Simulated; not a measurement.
# Magnetic state of 1 ML V on W(110), 3 substrate layers from several starts, part 2 of 2

Does 1 ML V on W(110), 3 substrate layers prefer parallel or opposed moments?

Plane-wave spin-polarised DFT; first run at r²SCAN; each input names its own settings.

So far, largest site moment (μB): step 2 (run 1 (ferro ++++)) 1.04; step 3 (order 2, typed as antiferro q=(1/2,1/2,0) +−−+−+−+) 1.80; step 4 (run 3 (antiferro q=(1/2,1/2,0) +−+−+−+−)) 1.80.

## 5. Start 4: antiferro q=(0,1/2,0) +−+−+−−+

Level of this step: r²SCAN; plane-wave spin-polarised DFT, collinear, default PAW files, self-consistent single point.

This order needs a doubled cell of 8 atoms.

This run holds the same structure in another cell (a 5.481 → 2.741 Å, b 3.165 → 5.481 Å, γ 54.7 → 109.5°).

Input file input.yaml:

```yaml
crystal:
  lattice:
    - [1.582345, -2.237774, 0.0]
    - [3.16469, 4.475548, 0.0]
    - [0.0, 0.0, 20.676044]
  atoms:
    - { symbol: W, position: [0.0, 0.0, 0.338556], spin: 1.0 }
    - { symbol: W, position: [0.0, 0.5, 0.338556], spin: -1.0 }
    - { symbol: W, position: [0.5, 0.25, 0.446786], spin: 1.0 }
    - { symbol: W, position: [0.5, 0.75, 0.446786], spin: -1.0 }
    - { symbol: W, position: [0.0, 0.0, 0.555017], spin: 1.0 }
    - { symbol: W, position: [0.0, 0.5, 0.555017], spin: -1.0 }
    - { symbol: V, position: [0.5, 0.25, 0.661444], spin: -1.5 }
    - { symbol: V, position: [0.5, 0.75, 0.661444], spin: 1.5 }
magnetization:
  spin_polarized: true
kpoints:
  mp_grid: { grid: [14, 7, 1] }
hamiltonian:
  xc: r2scan
scf:
  occupations: { method: fermi_dirac, width: 0.1 }
  lower_state_search: "off"
checkpoint:
  write: ground.run
  compress: false
  write_wavefunctions: false
  write_every: 100000
```

The run is started by

```bash
$ dft run input.yaml --threads 4 --pin off --max-ram 8192MiB --backend cpu --events-out ev --progress --plain --runs-dir out
```

Numbers of over 12 decimals in the logs are rounded to 6 here.

The log of the run:

```text
[...]
Crystal: 8 atoms, lattice volume = 292.850 Å³
Basis set: ecut = 500 eV, 7351 PW (Γ), exchange–correlation on 80×160×640 points (64 copies of the dense FFT grid, shifted against one another)
Bands: 72, of which v1, the nominal top of the filled ones, is band 55 counted from 1 (54 counted from 0)
Symmetry: 1 space group operations
[...]
Per-site moments (μB) at R_I (Å): [(-4.987531722791794e-5, 1.130538), (4.9875317227935854e-5, 1.130538), (0.00545955, 1.130538), (-0.00545955, 1.130538), (5.0173204777120854e-5, 1.118017), (-5.017320477712119e-5, 1.118017), (-1.756511, 1.118017), (1.756511, 1.118017)]
Free energy (F): -68212.402509 eV
[...]
Internal energy: -68212.196006 eV  (E = F + TS)
E sigma→0 (E₀):  -68212.299258 eV
Entropy (-TS):   -0.206503 eV (-25.813 meV/atom)
Fermi energy:    6.216821 eV
[...]
[key lines of the parts left out:]
SCF converged after 29 iterations
Magnetization: 0.0000 μB (55.0000 up, 55.0000 down)
```

Run time: 4.8 min. Hardware: 4 threads of Arm Neoverse N1, shared host; peak memory 2.2 GiB; 19 min of CPU time.

The run ends antiferromagnetic, with moments up to 1.76 μB; some typed moments fell under 0.15 μB, 18.0 meV an atom below the first run in free energy.

## 6. Start 5: antiferro q=(1/2,1/2,0) +−−++−+−

The cell is doubled to 8 atoms to hold this order.

input.yaml, the sections that differ from step 5:

```yaml
crystal:
  lattice:
    - [3.16469, -4.475548, 0.0]
    - [3.16469, 0.0, 0.0]
    - [0.0, 0.0, 20.676044]
  atoms:
    - { symbol: W, position: [0.0, 0.0, 0.338556], spin: 1.0 }
    - { symbol: W, position: [0.5, 0.0, 0.338556], spin: -1.0 }
    - { symbol: W, position: [0.0, 0.5, 0.446786], spin: -1.0 }
    - { symbol: W, position: [0.5, 0.5, 0.446786], spin: 1.0 }
    - { symbol: W, position: [0.0, 0.0, 0.555017], spin: 1.0 }
    - { symbol: W, position: [0.5, 0.0, 0.555017], spin: -1.0 }
    - { symbol: V, position: [0.0, 0.5, 0.661444], spin: 1.5 }
    - { symbol: V, position: [0.5, 0.5, 0.661444], spin: -1.5 }
kpoints:
  mp_grid: { grid: [7, 14, 1] }
# magnetization, hamiltonian, scf, checkpoint: as in step 5
```

The log of the run:

```text
[...]
Crystal: 8 atoms, lattice volume = 292.850 Å³
Basis set: ecut = 500 eV, 7401 PW (Γ), exchange–correlation on 160×96×640 points (64 copies of the dense FFT grid, shifted against one another)
Bands: 72, of which v1, the nominal top of the filled ones, is band 55 counted from 1 (54 counted from 0)
Symmetry: 4 space group operations
[...]
k-points: 32 of 98
[...]
Per-site moments (μB) at R_I (Å): [(0.092062, 1.130538), (-0.092062, 1.130538), (0.00578655, 1.130538), (-0.00578655, 1.130538), (-0.183130, 1.118017), (0.183130, 1.118017), (1.804189, 1.118017), (-1.804189, 1.118017)]
Free energy (F): -68212.544559 eV
[...]
Internal energy: -68212.389286 eV  (E = F + TS)
E sigma→0 (E₀):  -68212.466922 eV
Entropy (-TS):   -0.155273 eV (-19.409 meV/atom)
Fermi energy:    6.265745 eV
[...]
[key lines of the parts left out:]
SCF converged after 27 iterations
Magnetization: 0.0000 μB (55.0000 up, 55.0000 down)
```

Wall time 3.5 min (4 threads); peak memory 1.9 GiB; 14 min of CPU time.

The run ends antiferromagnetic, with moments up to 1.80 μB; some typed moments turned over, 35.8 meV an atom below the first run in free energy.

## 7. Order 6, typed as antiferro q=(0,1/2,0) +−+−−+−+

This order needs a doubled cell of 8 atoms.

input.yaml, the sections that differ from step 6:

```yaml
crystal:
  lattice:
    - [1.582345, -2.237774, 0.0]
    - [3.16469, 4.475548, 0.0]
    - [0.0, 0.0, 20.676044]
  atoms:
    - { symbol: W, position: [0.0, 0.0, 0.338556], spin: 1.0 }
    - { symbol: W, position: [0.0, 0.5, 0.338556], spin: -1.0 }
    - { symbol: W, position: [0.5, 0.25, 0.446786], spin: 1.0 }
    - { symbol: W, position: [0.5, 0.75, 0.446786], spin: -1.0 }
    - { symbol: W, position: [0.0, 0.0, 0.555017], spin: -1.0 }
    - { symbol: W, position: [0.0, 0.5, 0.555017], spin: 1.0 }
    - { symbol: V, position: [0.5, 0.25, 0.661444], spin: -1.5 }
    - { symbol: V, position: [0.5, 0.75, 0.661444], spin: 1.5 }
kpoints:
  mp_grid: { grid: [14, 7, 1] }
# magnetization, hamiltonian, scf, checkpoint: as in step 6
```

The log of the run:

```text
[...]
Crystal: 8 atoms, lattice volume = 292.850 Å³
Basis set: ecut = 500 eV, 7351 PW (Γ), exchange–correlation on 80×160×640 points (64 copies of the dense FFT grid, shifted against one another)
Bands: 72, of which v1, the nominal top of the filled ones, is band 55 counted from 1 (54 counted from 0)
Symmetry: 1 space group operations
[...]
Per-site moments (μB) at R_I (Å): [(-3.229219519184299e-5, 1.130538), (3.2292195191822004e-5, 1.130538), (0.00546317, 1.130538), (-0.00546317, 1.130538), (-4.893098894318534e-5, 1.118017), (4.8930988943187196e-5, 1.118017), (-1.756591, 1.118017), (1.756591, 1.118017)]
Free energy (F): -68212.402509 eV
[...]
Internal energy: -68212.196008 eV  (E = F + TS)
E sigma→0 (E₀):  -68212.299259 eV
Entropy (-TS):   -0.206501 eV (-25.813 meV/atom)
Fermi energy:    6.216816 eV
[...]
[key lines of the parts left out:]
SCF converged after 29 iterations
Magnetization: 0.0000 μB (55.0000 up, 55.0000 down)
```

The job ended after 4.9 min (4 threads; peak memory 2.3 GiB; 19 min of CPU time).

The run ends antiferromagnetic, with moments up to 1.76 μB; some typed moments fell under 0.15 μB, 18.0 meV an atom below the first run in free energy.

## 8. Energies of the orders

Lowest of the starts tried; no proof of the ground state; magnetic atoms are those with over 0.25 μB in the lowest state with moments; «order kept» is no where a typed moment turned over or fell under 0.15 μB. Ranking, by row:

```csv
typed order,final state,order kept,energy over the lowest (meV an atom),energy (meV a magnetic atom),largest moment (μB),net moment (μB a cell),atoms
"antiferro q=(1/2,1/2,0) +-+-+-+-",antiferromagnetic,no,0,0,1.804,0,8
"antiferro q=(1/2,1/2,0) +--+-+-+",antiferromagnetic,no,0,0,1.804,0,8
"antiferro q=(1/2,1/2,0) +--++-+-",antiferromagnetic,no,0,0.001,1.804,0,8
"antiferro q=(0,1/2,0) +-+--+-+",antiferromagnetic,no,17.76,71.03,1.757,0,8
"antiferro q=(0,1/2,0) +-+-+--+",antiferromagnetic,no,17.76,71.03,1.757,0,8
ferro ++++,ferromagnetic,no,35.8,143.2,1.043,1.216,4
```

## 9. Summary of results

```yaml
lowest_state_found: antiferromagnetic (typed antiferro q=(1/2,1/2,0) +−+−+−+−)
largest_site_moment_in_that_state: 1.80 μB
net_moment_a_cell_in_that_state: 0 μB
next_state: antiferromagnetic, 71.0 meV a magnetic atom higher
```

In words: Of the runs that finished, the antiferromagnetic state from the start «antiferro q=(1/2,1/2,0) +−+−+−+−» lies lowest, with moments up to 1.80 μB, 71 meV a magnetic atom below the next, another antiferromagnetic state. These are free energies at a smearing of 0.1 eV.

To bear in mind: Only free energies at a smearing of 0.1 eV are compared; with states at the Fermi level the differences shift at zero width. Only the starts of this study were tried; further patterns, canted and longer-period orders are not in the ranking. The program's own search for lower states was off in the run that this rests on.

[Logs and program files are shortened in this print: banners, set-up blocks, solver, clock and traceback lines can be left out without a mark of their own.]

[Logs are printed without paths, hosts, clocks, repeated set-up lines and the standing remarks that a program may print on its own settings, such as how far it seeks lower states.]

[Hosts, paths, dates, database ids (printed as entryN), source tags and the programs' standing remarks are cut or masked in the printed files.]

[Where a cell is said to come from a database of computed structures, the database is the Materials Project.]
